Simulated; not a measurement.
Computed results, one entry a study.

PtS2 monolayer (2H): phonons and vibrational spectra. The cell holds 3 atoms: 1 Pt and 2 S. Its edges and angles: a = 3.487 Å, b = 3.487 Å, c = 30.000 Å, α = 90.0°, β = 90.0°, γ = 120.0°. It derives from PtS2. Vacuum lies along c. The calculation used DFT PBE, scalar-relativistic, plane waves, PAW; PAW set soft_1, with cutoff 420 eV, 18×18×1 k-mesh, 6×6×1 q-mesh, Methfessel-Paxton occupations, smearing width 0.2 eV, PAW set soft 1 in one of its runs. The space group (within 0.01 Å) is P-6m2 and the area per atom is 3.51 Å². The electronic character is no gap on this mesh, the highest optical mode at the zone centre (no LO-TO term) is 307 cm⁻¹ and the lowest optical zone-centre mode is -65.0 cm⁻¹. The lowest mode on the q mesh (acoustic modes at Γ apart) is -116 cm⁻¹. The highest frequency on the path or at a solved wavevector is 307 cm⁻¹ and for “imaginary modes on the 6×6×1 q mesh” the answer is yes. It took 2 runs, 44 min in all on 4 threads of Arm Neoverse N1, shared host (the runs of this entry). Modes are clearly imaginary (beyond 10i cm⁻¹) at 6 of the 7 irreducible wavevectors, most at q = (0.167, 0.167, 0) (116.1i cm⁻¹), so this structure is not a minimum of the energy. The optical modes at Γ span -65 to 307 cm⁻¹ (negative means imaginary). Values taken over the cell's volume include its vacuum. The program's warnings: eigensolver not converged and vibrations at or below zero. With no gap, or one that is small against the smearing, the frequencies hang on the k mesh and the smearing, most of all near Kohn anomalies. In a sheet or slab the interpolated bending branch near Γ is rough, since the rotational sum rule isn't imposed. A semilocal functional can close a gap that the real compound would have, so the metallic treatment may be an artefact of the level. Spin-orbit coupling is left out, which can matter for the heavy elements here. A phonon run warned that its eigensolver left some bands unconverged in a pass. The starting cell was built on a prototype and not taken from a measurement. These are harmonic frequencies at zero temperature: anharmonic shifts, linewidths and thermal expansion are left out.

[Hosts, paths, dates, database ids (printed as entryN), source tags and the programs' standing remarks are cut or masked in the printed files.]
